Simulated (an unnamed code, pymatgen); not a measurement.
**Powder patterns of CaCr with pymatgen**

Aim: the powder lines of CaCr, from the structure by a short script. The structure is made up (other elements in a known structure type) and was relaxed with DFT (PBEsol) in that symmetry; it need not be stable.

Library: pymatgen 2026.9.24; kinematic powder X-ray diffraction, neutral independent atoms without anomalous dispersion, Lorentz-polarisation factor of an unpolarised beam without monochromator. For the neutron runs: kinematic powder neutron diffraction, constant wavelength, bound coherent scattering lengths of natural elements, Lorentz factor 1/(sin² θ cos θ), nuclear scattering alone.

## Run 1: Cu Kα1 X-rays, λ = 1.54056 Å

File run.py:

```python
from pymatgen.analysis.diffraction.xrd import XRDCalculator
from pymatgen.core import Lattice, Structure

s = Structure.from_spacegroup(
    "Fm-3m", Lattice.cubic(6.11098),
    ["Cr", "Ca"],
    [[0.5, 0, 0],
     [0, 0, 0]], tol=1e-3)
print(s.composition.formula, "|", len(s), "sites | density %.3f g/cm^3" % s.density)
calc = XRDCalculator(wavelength="CuKa1")
pat = calc.get_pattern(s, two_theta_range=(5, 90))
print("two_theta,d_spacing,intensity,reflections")
for tt, d, i, hkls in zip(pat.x, pat.d_hkls, pat.y, pat.hkls):
    if i < 0.5:
        continue
    print(f"{tt:.3f},{d:.4f},{i:.2f}," + " ".join("(" + " ".join(map(str, h["hkl"])) + ")x%d" % h["multiplicity"] for h in hkls))
```

```console
$ python run.py
```

```text
Ca4 Cr4 | 8 sites | density 2.680 g/cm^3
two_theta,d_spacing,intensity,reflections
25.221,3.5282,2.81,(1 1 1)x8
29.203,3.0555,100.00,(2 0 0)x6
41.773,2.1606,70.19,(2 2 0)x12
49.424,1.8425,1.21,(3 1 1)x24
51.780,1.7641,23.36,(2 2 2)x8
60.556,1.5277,10.37,(4 0 0)x6
68.625,1.3665,27.33,(4 2 0)x24
76.269,1.2474,19.55,(4 2 2)x24
```

Run time: 1.8 s on 4 threads of Arm Neoverse V1 (shared host), peak memory 0.16 GiB.

8 lines are printed; the strongest is 200 at 29.20° (d = 3.055 Å).

## Run 2: neutrons of λ = 1.494 Å

Contents of sample.cif:

```cif
data_sample
_cell_length_a 6.11098
_cell_length_b 6.11098
_cell_length_c 6.11098
_cell_angle_alpha 90.0000
_cell_angle_beta 90.0000
_cell_angle_gamma 90.0000
_space_group_name_H-M_alt 'P 1'
_space_group_IT_number 1
loop_
_space_group_symop_operation_xyz
  'x,y,z'
loop_
_atom_site_label
_atom_site_type_symbol
_atom_site_fract_x
_atom_site_fract_y
_atom_site_fract_z
_atom_site_occupancy
  Cr1 Cr 0.500000 0.000000 0.000000 1
  Cr2 Cr 0.500000 0.500000 0.500000 1
  Cr3 Cr 0.000000 0.000000 0.500000 1
  Cr4 Cr 0.000000 0.500000 0.000000 1
  Ca1 Ca 0.000000 0.000000 0.000000 1
  Ca2 Ca 0.000000 0.500000 0.500000 1
  Ca3 Ca 0.500000 0.000000 0.500000 1
  Ca4 Ca 0.500000 0.500000 0.000000 1
```

run.py:

```python
from pymatgen.analysis.diffraction.neutron import NDCalculator
from pymatgen.io.cif import CifParser

s = CifParser("sample.cif", occupancy_tolerance=1.01).parse_structures(primitive=False)[0]
print(s.composition.formula, "|", len(s), "sites | density %.3f g/cm^3" % s.density)
calc = NDCalculator(wavelength=1.494)
pat = calc.get_pattern(s, two_theta_range=(10, 80))
from math import pi
print("  2theta        Q        d        I  hkl")
for tt, d, i, hkls in zip(pat.x, pat.d_hkls, pat.y, pat.hkls):
    if i >= 1:
        print(f"{tt:8.3f} {2 * pi / d:8.4f} {d:8.4f} {i:8.2f}  " + " ".join("(" + " ".join(map(str, h["hkl"])) + ")x%d" % h["multiplicity"] for h in hkls))
```

```console
$ python run.py
```

```text
Ca4 Cr4 | 8 sites | density 2.680 g/cm^3
  2theta        Q        d        I  hkl
  24.447   1.7809   3.5282     2.79  (1 1 1)x8
  28.302   2.0564   3.0555    96.77  (2 0 0)x6
  40.454   2.9081   2.1606   100.00  (2 2 0)x12
  47.835   3.4101   1.8425     2.44  (3 1 1)x24
  50.105   3.5617   1.7641    46.03  (2 2 2)x8
  58.544   4.1127   1.5277    26.89  (4 0 0)x6
  64.393   4.4817   1.4020     1.52  (3 3 1)x24
  66.278   4.5982   1.3665    89.65  (4 2 0)x24
  73.575   5.0370   1.2474    78.11  (4 2 2)x24
  78.866   5.3426   1.1761     1.57  (3 3 3)x8 (5 1 1)x24
```

It took 1.4 s on 4 threads of Arm Neoverse V1, on a shared host, peak memory 0.16 GiB.

10 lines are printed; the strongest is 220 at 40.45° (d = 2.161 Å).

## Run 3: X-rays of λ = 0.1173 Å

File run.py:

```python
from pymatgen.analysis.diffraction.xrd import XRDCalculator
from pymatgen.core import Lattice, Structure

s = Structure.from_spacegroup(
    "Fm-3m", Lattice.cubic(6.11098),
    ["Cr", "Ca"],
    [[0.5, 0, 0],
     [0, 0, 0]], tol=1e-3)
print(s.composition.formula, "|", len(s), "sites | density %.3f g/cm^3" % s.density)
calc = XRDCalculator(wavelength=0.1173, debye_waller_factors={"Cr": 0.86, "Ca": 0.97})
pat = calc.get_pattern(s, two_theta_range=(0, 10))
from math import pi
print("  2theta        Q        d        I  hkl")
for tt, d, i, hkls in zip(pat.x, pat.d_hkls, pat.y, pat.hkls):
    if i >= 1:
        print(f"{tt:8.3f} {2 * pi / d:8.4f} {d:8.4f} {i:8.2f}  " + " ".join("(" + " ".join(map(str, h["hkl"])) + ")x%d" % h["multiplicity"] for h in hkls))
```

```console
$ python run.py
```

```text
Ca4 Cr4 | 8 sites | density 2.680 g/cm^3
  2theta        Q        d        I  hkl
   1.905   1.7809   3.5282     2.83  (1 1 1)x8
   2.200   2.0564   3.0555   100.00  (2 0 0)x6
   3.111   2.9081   2.1606    73.04  (2 2 0)x12
   3.648   3.4101   1.8425     1.38  (3 1 1)x24
   3.810   3.5617   1.7641    25.08  (2 2 2)x8
   4.400   4.1127   1.5277    11.33  (4 0 0)x6
   4.920   4.5982   1.3665    29.80  (4 2 0)x24
   5.390   5.0370   1.2474    20.72  (4 2 2)x24
   6.224   5.8163   1.0803     5.59  (4 4 0)x12
   6.602   6.1691   1.0185    10.70  (6 0 0)x6 (4 4 2)x24
   6.960   6.5028   0.9662     6.70  (6 2 0)x24
   7.300   6.8202   0.9213     5.35  (6 2 2)x24
   7.625   7.1234   0.8820     1.45  (4 4 4)x8
   7.937   7.4143   0.8474     3.59  (6 4 0)x24
   8.237   7.6942   0.8166     6.01  (6 4 2)x48
   9.079   8.4786   0.7411     3.79  (8 2 0)x24 (6 4 4)x24
   9.342   8.7244   0.7202     2.48  (8 2 2)x24 (6 6 0)x12
   9.599   8.9635   0.7010     1.46  (6 6 2)x24
   9.849   9.1963   0.6832     1.29  (8 4 0)x24
```

Time and hardware: 1.8 s on 4 threads of Arm Neoverse V1 (shared host), peak memory 0.17 GiB.

19 lines are printed; the strongest is 200 at 2.20° (d = 3.055 Å).

**Reading.** The cell of run 1 is cubic, Fm-3m. All indices obey h, k, l all odd or all even, so the lattice is face-centred (F). The space group sets no further condition on zones or rows. Absences alone leave F23, Fm-3, F432, F-43m and Fm-3m; intensities must choose among them.

[Logs are printed without paths, hosts, clocks, repeated set-up lines and the standing remarks that a program may print on its own settings, such as how far it seeks lower states.]

[A formula made up here can match a known compound.]
